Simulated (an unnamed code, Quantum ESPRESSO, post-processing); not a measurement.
# 1T-PdS2, layer by layer, part 5 of 8

What does each added layer of 1T-PdS2 bring in screening, and what does it do to the gap?

Quantum ESPRESSO 7.5; plane-wave DFT, PBE, GBRV ultrasoft pseudopotentials; geometry by the unnamed code with PAW datasets.

So far. Step 7 (Bands along a path, 1 layer: no field): Along this path the valence top lies at Γ and the conduction bottom between Γ and M. Step 13 (Electrostatic potential, 2 layers): The slope in the vacuum is 0.100 eV/Å for an applied 0.10 V/Å, as it should be.

**14. Bands along a path, 2 layers: no field**

Input file n2.f0.bands.in:

```
&control
  prefix = 'n2.f0.bands'
  outdir = './out'
  pseudo_dir = './pseudo'
  calculation = 'bands'
  tefield = .true.
  dipfield = .true.
/
&system
  ibrav = 0
  nat = 6
  ntyp = 2
  ecutwfc = 40
  ecutrho = 200
  occupations = 'smearing'
  smearing = 'fd'
  degauss = 0.004
  edir = 3
  emaxpos = 0.97
  eopreg = 0.04
  eamp = 0.0
  nbnd = 32
/
&electrons
  conv_thr = 1e-07
  mixing_beta = 0.4
  electron_maxstep = 120
  mixing_mode = 'local-TF'
/
ATOMIC_SPECIES
  S   32.0600  s_pbe_v1.4.uspp.F.UPF
  Pd  106.4200  pd_pbe_v1.4.uspp.F.UPF
CELL_PARAMETERS angstrom
  3.54065618638359 -0.00000000000000 0.00000000000000
  -1.77032809319180 3.06629820347472 -0.00000000000000
  0.00000000000000 -0.00000000000000 24.65652644510000
ATOMIC_POSITIONS crystal
  S   0.666666666667 0.333333333333 0.356486113196
  Pd  0.000000000000 -0.000000000000 0.407450179021
  S   0.333333333333 0.666666666667 0.457102779456
  S   0.666666666667 0.333333333333 0.542897277247
  Pd  -0.000000000000 0.000000000000 0.592549764995
  S   0.333333333333 0.666666666667 0.643513886085
K_POINTS crystal_b
4
  0.0000000000 0.0000000000 0.0000000000 12
  0.5000000000 0.0000000000 0.0000000000 12
  0.3333333333 0.3333333333 0.0000000000 12
  0.0000000000 0.0000000000 0.0000000000 1
```

Started as:

```sh
$ cp -r out/n2.f0.save out/n2.f0.bands.save
$ cp out/n2.f0.xml out/n2.f0.bands.xml
$ OMP_NUM_THREADS=1 mpirun -n 4 pw.x -nk 4 -in n2.f0.bands.in > n2.f0.bands.out
```

Log:

```text
[banner, memory and clock lines left out]
Program PWSCF v.7.5 starts

          URL

     Presently no symmetry can be used with electric field

     Atomic positions and unit cell read from directory:
     ./out/n2.f0.bands.save/

     G-vector sticks info

     bravais-lattice index     =            0
     lattice parameter (alat)  =       6.6909  a.u.
     unit-cell volume          =    1806.4529 (a.u.)^3
     number of atoms/cell      =            6
     number of atomic types    =            2
     number of electrons       =        56.00
     number of Kohn-Sham states=           32
     kinetic-energy cutoff     =      40.0000  Ry
     charge density cutoff     =     200.0000  Ry
     Exchange-correlation=  SLA  PW   PBX  PBC
                           (   1   4   3   4   0   0   0)

     celldm(1)=   6.690870  celldm(2)=   0.000000  celldm(3)=   0.000000
     celldm(4)=   0.000000  celldm(5)=   0.000000  celldm(6)=   0.000000

     crystal axes: (cart. coord. in units of alat)
               a(1) = (   1.000000  -0.000000   0.000000 )
               a(2) = (  -0.500000   0.866025  -0.000000 )
               a(3) = (   0.000000  -0.000000   6.963830 )

     reciprocal axes: (cart. coord. in units 2 pi/alat)
               b(1) = (  1.000000  0.577350  0.000000 )
               b(2) = (  0.000000  1.154701  0.000000 )
               b(3) = (  0.000000  0.000000  0.143599 )

     PseudoPot. # 1 for S  read from file:
     ./pseudo/s_pbe_v1.4.uspp.F.UPF
     Pseudo is Ultrasoft + core correction, Zval =  6.0
     Generated by new atomic code, or converted to UPF format
     Using radial grid of  907 points,  6 beta functions with:
                l(1) =   0
                l(2) =   0
                l(3) =   1
                l(4) =   1
                l(5) =   2
                l(6) =   2
     Q(r) pseudized with  8 coefficients,  rinner =    1.300   1.300   1.300
                                                       1.300   1.300

     PseudoPot. # 2 for Pd read from file:
     ./pseudo/pd_pbe_v1.4.uspp.F.UPF
     Pseudo is Ultrasoft + core correction, Zval = 16.0
     Generated by new atomic code, or converted to UPF format
     Using radial grid of  887 points,  6 beta functions with:
                l(1) =   0
                l(2) =   0
                l(3) =   1
                l(4) =   1
                l(5) =   2
                l(6) =   2
     Q(r) pseudized with  8 coefficients,  rinner =    1.130   1.130   1.130
                                                       1.130   1.130

     atomic species   valence    mass     pseudopotential
     S                 6.00    32.06000     S ( 1.00)
     Pd               16.00   106.42000     Pd( 1.00)

     No symmetry found

   Cartesian axes

     site n.     atom                  positions (alat units)
         1        S      tau(   1) = (   0.5000000   0.2886751   2.4825086  )
         2        Pd     tau(   2) = (   0.0000000  -0.0000000   2.8374136  )
         3        S      tau(   3) = (  -0.0000000   0.5773503   3.1831859  )
         4        S      tau(   4) = (   0.5000000   0.2886751   3.7806441  )
         5        Pd     tau(   5) = (   0.0000000   0.0000000   4.1264156  )
         6        S      tau(   6) = (  -0.0000000   0.5773503   4.4813211  )

     number of k points=    37  Fermi-Dirac smearing, width (Ry)=  0.0040
                       cart. coord. in units 2pi/alat
        k(    1) = (   0.0000000   0.0000000   0.0000000), wk =   0.0540541
        k(    2) = (   0.0416667   0.0240563   0.0000000), wk =   0.0540541
        k(    3) = (   0.0833333   0.0481125   0.0000000), wk =   0.0540541
        k(    4) = (   0.1250000   0.0721688   0.0000000), wk =   0.0540541
        k(    5) = (   0.1666667   0.0962250   0.0000000), wk =   0.0540541
        k(    6) = (   0.2083333   0.1202813   0.0000000), wk =   0.0540541
        k(    7) = (   0.2500000   0.1443376   0.0000000), wk =   0.0540541
        k(    8) = (   0.2916667   0.1683938   0.0000000), wk =   0.0540541
        k(    9) = (   0.3333333   0.1924501   0.0000000), wk =   0.0540541
        k(   10) = (   0.3750000   0.2165064   0.0000000), wk =   0.0540541
        k(   11) = (   0.4166667   0.2405626   0.0000000), wk =   0.0540541
        k(   12) = (   0.4583333   0.2646189   0.0000000), wk =   0.0540541
        k(   13) = (   0.5000000   0.2886751   0.0000000), wk =   0.0540541
        k(   14) = (   0.4861111   0.3127314   0.0000000), wk =   0.0540541
        k(   15) = (   0.4722222   0.3367877   0.0000000), wk =   0.0540541
        k(   16) = (   0.4583333   0.3608439   0.0000000), wk =   0.0540541
        k(   17) = (   0.4444444   0.3849002   0.0000000), wk =   0.0540541
        k(   18) = (   0.4305556   0.4089564   0.0000000), wk =   0.0540541
        k(   19) = (   0.4166667   0.4330127   0.0000000), wk =   0.0540541
        k(   20) = (   0.4027778   0.4570690   0.0000000), wk =   0.0540541
        k(   21) = (   0.3888889   0.4811252   0.0000000), wk =   0.0540541
        k(   22) = (   0.3750000   0.5051815   0.0000000), wk =   0.0540541
        k(   23) = (   0.3611111   0.5292377   0.0000000), wk =   0.0540541
        k(   24) = (   0.3472222   0.5532940   0.0000000), wk =   0.0540541
        k(   25) = (   0.3333333   0.5773503   0.0000000), wk =   0.0540541
        k(   26) = (   0.3055556   0.5292377   0.0000000), wk =   0.0540541
        k(   27) = (   0.2777778   0.4811252   0.0000000), wk =   0.0540541
        k(   28) = (   0.2500000   0.4330127   0.0000000), wk =   0.0540541
        k(   29) = (   0.2222222   0.3849002   0.0000000), wk =   0.0540541
        k(   30) = (   0.1944444   0.3367877   0.0000000), wk =   0.0540541
        k(   31) = (   0.1666667   0.2886751   0.0000000), wk =   0.0540541
        k(   32) = (   0.1388889   0.2405626   0.0000000), wk =   0.0540541
        k(   33) = (   0.1111111   0.1924501   0.0000000), wk =   0.0540541
        k(   34) = (   0.0833333   0.1443376   0.0000000), wk =   0.0540541
        k(   35) = (   0.0555556   0.0962250   0.0000000), wk =   0.0540541
        k(   36) = (   0.0277778   0.0481125   0.0000000), wk =   0.0540541
        k(   37) = (   0.0000000   0.0000000   0.0000000), wk =   0.0540541

     Dense  grid:    85961 G-vectors     FFT dimensions: (  32,  32, 216)

     Smooth grid:    61969 G-vectors     FFT dimensions: (  27,  27, 192)

     The potential is recalculated from file :
     ./out/n2.f0.bands.save/charge-density

     negative rho (up, down):  1.680E-01 0.000E+00

     Adding external electric field

     Computed dipole along edir(3) :
        Dipole               -0.0000 Ry au,         -0.0001 Debye
        Dipole field         -0.0000 Ry au,

[...]
k = 0.4583 0.3608 0.0000 (  7732 PWs)   bands (ev):

   -50.9281 -50.9275 -50.9152 -50.9147 -50.8361 -50.8356 -12.6812 -12.2548
   -12.0243 -11.9827  -6.0712  -5.8800  -5.0978  -4.8477  -4.6303  -3.9700
    -3.8438  -3.2042  -2.9311  -2.7696  -2.6087  -2.4897  -2.4588  -2.3321
    -2.0928  -1.5492  -1.3296  -0.6540   1.4210   1.8198   2.0470   2.4527

          k = 0.4444 0.3849 0.0000 (  7720 PWs)   bands (ev):

   -50.9278 -50.9272 -50.9158 -50.9152 -50.8361 -50.8356 -12.6592 -12.2480
   -12.0155 -11.9821  -6.0180  -5.8389  -5.1400  -4.8829  -4.5478  -3.9392
    -3.8272  -3.2680  -3.1730  -2.8397  -2.6111  -2.4778  -2.4653  -2.4117
    -2.0420  -1.4846  -1.2434  -0.6525   1.3596   1.8359   1.9017   2.4305

          k = 0.4306 0.4090 0.0000 (  7724 PWs)   bands (ev):

   -50.9274 -50.9269 -50.9165 -50.9160 -50.8361 -50.8355 -12.6318 -12.2422
   -12.0048 -11.9802  -5.9519  -5.7876  -5.1756  -4.9175  -4.4665  -3.9089
    -3.8109  -3.4090  -3.3368  -2.9815  -2.6185  -2.5392  -2.4943  -2.3354
    -1.9586  -1.4558  -1.1775  -0.6663   1.3178   1.7207   1.8457   2.4212

          k = 0.4167 0.4330 0.0000 (  7724 PWs)   bands (ev):

   -50.9269 -50.9264 -50.9173 -50.9168 -50.8360 -50.8355 -12.5997 -12.2394
   -11.9926 -11.9762  -5.8750  -5.7280  -5.2030  -4.9473  -4.4009  -3.8857
    -3.8101  -3.6006  -3.4102  -3.1582  -2.6327  -2.5862  -2.5120  -2.2393
    -1.8631  -1.4596  -1.1305  -0.6938   1.2883   1.5284   1.8597   2.4128

          k = 0.4028 0.4571 0.0000 (  7730 PWs)   bands (ev):

   -50.9264 -50.9259 -50.9182 -50.9177 -50.8360 -50.8355 -12.5636 -12.2414
   -11.9795 -11.9698  -5.7904  -5.6628  -5.2208  -4.9689  -4.3857  -3.8836
    -3.8582  -3.6743  -3.4919  -3.3167  -2.6541  -2.6231  -2.5358  -2.1344
    -1.7648  -1.4879  -1.1015  -0.7296   1.2582   1.3448   1.8878   2.3983

          k = 0.3889 0.4811 0.0000 (  7732 PWs)   bands (ev):

   -50.9258 -50.9253 -50.9192 -50.9187 -50.8359 -50.8354 -12.5244 -12.2494
   -11.9664 -11.9614  -5.7030  -5.5964  -5.2263  -4.9794  -4.4638  -3.9313
    -3.8744  -3.6649  -3.5668  -3.4235  -2.6807  -2.6575  -2.5719  -2.0278
    -1.6712  -1.5268  -1.0889  -0.7697   1.1860   1.2176   1.9343   2.3745

          k = 0.3750 0.5052 0.0000 (  7730 PWs)   bands (ev):

   -50.9251 -50.9246 -50.9202 -50.9196 -50.8359 -50.8354 -12.4830 -12.2644
   -11.9542 -11.9521  -5.6194  -5.5363  -5.2157  -4.9773  -4.6065  -4.0393
    -3.8218  -3.6369  -3.5988  -3.4907  -2.7095  -2.6902  -2.6241  -1.9268
    -1.5913  -1.5603  -1.0879  -0.8143   1.0656   1.1653   1.9961   2.3408

          k = 0.3611 0.5292 0.0000 (  7717 PWs)   bands (ev):

   -50.9244 -50.9239 -50.9211 -50.9206 -50.8359 -50.8354 -12.4403 -12.2867
   -11.9441 -11.9435  -5.5478  -5.4920  -5.1852  -4.9642  -4.7572  -4.1631
    -3.7449  -3.6046  -3.6021  -3.5358  -2.7365  -2.7189  -2.6882  -1.8395
    -1.5764  -1.5386  -1.0849  -0.8663   0.9928   1.1063   2.0655   2.2982

          k = 0.3472 0.5533 0.0000 (  7695 PWs)   bands (ev):

   -50.9237 -50.9232 -50.9221 -50.9215 -50.8359 -50.8353 -12.3971 -12.3166
   -11.9374 -11.9371  -5.4967  -5.4702  -5.1402  -4.9470  -4.8805  -4.2558
    -3.6766  -3.6107  -3.5738  -3.5566  -2.7580  -2.7463  -2.7399  -1.7752
    -1.5716  -1.5276  -1.0590  -0.9282   0.9709   1.0479   2.1342   2.2486

          k = 0.3333 0.5774 0.0000 (  7701 PWs)   bands (ev):

   -50.9230 -50.9228 -50.9225 -50.9223 -50.8359 -50.8353 -12.3546 -12.3543
   -11.9350 -11.9347  -5.4715  -5.4713  -5.1134  -4.9368  -4.9364  -4.2893
    -3.6349  -3.6349  -3.5584  -3.5582  -2.7757  -2.7629  -2.7481  -1.7488
    -1.5501  -1.5500  -0.9995  -0.9994   0.9963   0.9965   2.1949   2.1950

          k = 0.3056 0.5292 0.0000 (  7713 PWs)   bands (ev):

   -50.9243 -50.9237 -50.9213 -50.9207 -50.8359 -50.8354 -12.4562 -12.2762
   -11.9468 -11.9441  -5.5219  -5.4932  -5.1530  -4.9301  -4.8311  -4.1874
    -3.6860  -3.6510  -3.6143  -3.5730  -2.7242  -2.7070  -2.6546  -1.8574
    -1.5713  -1.5045  -1.1337  -0.8164   0.9298   1.1501   2.0906   2.2689

          k = 0.2778 0.4811 0.0000 (  7727 PWs)   bands (ev):

   -50.9250 -50.9245 -50.9196 -50.9191 -50.8360 -50.8355 -12.5967 -12.2268
   -11.9724 -11.9716  -5.5749  -5.5443  -5.1499  -4.8967  -4.6968  -4.0359
    -3.8003  -3.7376  -3.6756  -3.5841  -2.6009  -2.5788  -2.3830  -2.0342
    -1.5699  -1.5581  -1.1282  -0.6100   0.9211   1.3519   2.0284   2.2498

          k = 0.2500 0.4330 0.0000 (  7701 PWs)   bands (ev):

   -50.9249 -50.9244 -50.9179 -50.9174 -50.8362 -50.8356 -12.7769 -12.2589
   -12.0114 -11.9658  -5.6029  -5.5427  -5.1052  -4.8536  -4.6060  -4.0138
    -3.9411  -3.8110  -3.7381  -3.5007  -2.4444  -2.3932  -2.1487  -2.0896
    -1.6308  -1.4880  -1.0080  -0.4168   0.9688   1.4839   2.0702   2.1191

          k = 0.2222 0.3849 0.0000 (  7699 PWs)   bands (ev):

   -50.9241 -50.9236 -50.9163 -50.9158 -50.8364 -50.8359 -12.9901 -12.3857
   -12.0567 -11.9103  -5.6358  -5.4644  -5.0350  -4.8459  -4.5266  -4.0848
    -4.0820  -3.8677  -3.7577  -3.4162  -2.3662  -2.2733  -2.0909  -1.8232
    -1.4643  -1.2890  -0.8716  -0.2512   1.0681   1.5154   1.8859   2.2031

          k = 0.1944 0.3368 0.0000 (  7703 PWs)   bands (ev):

   -50.9226 -50.9221 -50.9148 -50.9143 -50.8367 -50.8362 -13.2230 -12.5648
   -12.1033 -11.8367  -5.6859  -5.3355  -4.9901  -4.8993  -4.4284  -4.2111
    -4.1551  -3.8616  -3.7297  -3.4138  -2.3448  -2.2618  -1.8213  -1.5308
    -1.1450  -0.9796  -0.7536  -0.1103   1.2002   1.5262   1.6013   2.3202

          k = 0.1667 0.2887 0.0000 (  7711 PWs)   bands (ev):

   -50.9205 -50.9200 -50.9135 -50.9130 -50.8371 -50.8366 -13.4592 -12.7660
   -12.1492 -11.7603  -5.7332  -5.2236  -5.0117  -4.9895  -4.5379  -4.1908
    -4.0740  -3.7912  -3.6534  -3.4617  -2.2775  -2.2228  -1.4682  -1.2670
    -0.7708  -0.6759  -0.6680   0.0332   1.1700   1.5133   1.5792   2.3581

          k = 0.1389 0.2406 0.0000 (  7731 PWs)   bands (ev):

   -50.9181 -50.9176 -50.9123 -50.9118 -50.8375 -50.8370 -13.6836 -12.9676
   -12.1929 -11.6872  -5.7583  -5.2076  -5.0810  -5.0642  -4.7480  -4.1980
    -3.8198  -3.6817  -3.5312  -3.4720  -2.1366  -2.1293  -1.0850  -1.0826
    -0.6327  -0.4841  -0.4044   0.2154   0.9864   1.7013   1.7099   2.3064

          k = 0.1111 0.1925 0.0000 (  7717 PWs)   bands (ev):

   -50.9155 -50.9150 -50.9114 -50.9109 -50.8379 -50.8373 -13.8830 -13.1530
   -12.2331 -11.6216  -5.7560  -5.2643  -5.1668  -5.1232  -4.9515  -4.2535
    -3.5876  -3.5315  -3.3971  -3.3859  -1.9607  -1.9334  -0.9936  -0.7561
    -0.6197  -0.3796  -0.2208   0.4294   1.0542   1.8960   1.9112   2.2053

          k = 0.0833 0.1443 0.0000 (  7741 PWs)   bands (ev):

   -50.9132 -50.9127 -50.9106 -50.9101 -50.8382 -50.8377 -14.0477 -13.3095
   -12.2675 -11.5669  -5.7348  -5.3179  -5.2472  -5.1896  -5.1193  -4.3624
    -3.4004  -3.3643  -3.2872  -3.2562  -1.7267  -1.7034  -0.9869  -0.6180
    -0.5955  -0.2518  -0.2192   0.6669   1.4025   1.9114   2.0972   2.2724

          k = 0.0556 0.0962 0.0000 (  7751 PWs)   bands (ev):

   -50.9113 -50.9108 -50.9101 -50.9096 -50.8385 -50.8379 -14.1702 -13.4275
   -12.2942 -11.5258  -5.7125  -5.3479  -5.3082  -5.2508  -5.2354  -4.4755
    -3.2568  -3.2304  -3.1914  -3.1664  -1.6216  -1.3866  -0.9939  -0.5984
    -0.5498  -0.2200  -0.1509   0.8480   1.7877   1.8435   2.2733   2.4592

          k = 0.0278 0.0481 0.0000 (  7731 PWs)   bands (ev):

   -50.9101 -50.9097 -50.9095 -50.9092 -50.8386 -50.8381 -14.2457 -13.5007
   -12.3112 -11.5003  -5.7025  -5.3578  -5.3451  -5.2946  -5.2937  -4.5576
    -3.1627  -3.1520  -3.1271  -3.1171  -1.6312  -1.1148  -0.9700  -0.5674
    -0.5271  -0.1569  -0.1159   0.8240   1.9471   1.9952   2.4858   2.5717

          k = 0.0000 0.0000 0.0000 (  7749 PWs)   bands (ev):

   -50.9096 -50.9096 -50.9091 -50.9091 -50.8387 -50.8382 -14.2711 -13.5255
   -12.3170 -11.4917  -5.7014  -5.3584  -5.3584  -5.3097  -5.3097  -4.5876
    -3.1290  -3.1290  -3.1022  -3.1022  -1.6506  -1.0160  -0.9566  -0.5249
    -0.5249  -0.1140  -0.1140   0.7582   2.0411   2.0411   2.5985   2.5985

     XML data file, pseudopotentials, collected wavefunctions

```

Read from the output:

| Item | Value |
| --- | --- |
| dipole along the normal | -2.08e-5 e·Å |
| valence top, on the run's zero | 0.8562 eV |
| conduction bottom, on the run's zero | 0.9093 eV |
| gap by band count | 0.05305 eV |

Band numbers count within the set of bands kept for display. The electronic bands at the labelled points (eV, zero at the highest filled level of the SCF mesh; v1 is the highest filled band, c1 the lowest empty one):

```csv
point,v4,v3,v2,v1,c1,c2,c3,c4
Γ,-1.38,-0.97,-0.97,-0.10,1.18,1.18,1.74,1.74
halfway,-1.75,-1.42,-1.28,-0.81,0.05,0.79,1.17,1.53
M,-2.68,-2.60,-2.55,-1.54,0.79,0.84,1.33,1.71
halfway,-2.72,-2.32,-1.99,-1.55,0.43,0.67,1.00,1.56
K,-2.41,-2.41,-1.86,-1.86,0.14,0.14,1.34,1.34
halfway,-1.63,-1.53,-1.52,-0.82,0.31,0.66,0.72,1.50
Γ,-1.38,-0.97,-0.97,-0.10,1.18,1.18,1.74,1.74
```

An edge by band count lies at the Fermi level or within reach of the smearing, so that band is partly filled.

Along this path the valence top lies near Γ and the conduction bottom between Γ and M.

**15. Polarisability from the dipole between 0 and 0.1 V/A, 2 layers**

Numbers from this step:

- polarisability a cell: 7.768 Å³
- sheet polarisability 4πα/A: 8.991 Å

The change of the potential energy, second field less first by z:

```csv
z (Å),"change of the potential energy, second field less first (eV)"
0,-0.391
1,-0.683
2,-0.583
3,-0.483
4,-0.383
5,-0.283
6,-0.183
7,-0.0894
8,-0.0238
9,-0.00658
10,-0.00591
11,-0.00581
12,-0.00196
13,0.00387
14,0.00589
15,0.00599
16,0.00917
17,0.0408
18,0.121
19,0.219
20,0.318
21,0.418
22,0.518
23,0.618
24,0.586
```

[end of part 5 of 8]

[Logs are printed without paths, hosts, clocks, repeated set-up lines and the standing remarks that a program may print on its own settings, such as how far it seeks lower states.]

[Hosts, paths, dates, database ids (printed as entryN), source tags and the programs' standing remarks are cut or masked in the printed files.]

[Maps of the electrostatic potential energy from the unnamed code leave out the sawtooth potential of an applied field or a dipole correction, so their vacuum need not be flat; planar profiles and work functions include it.]
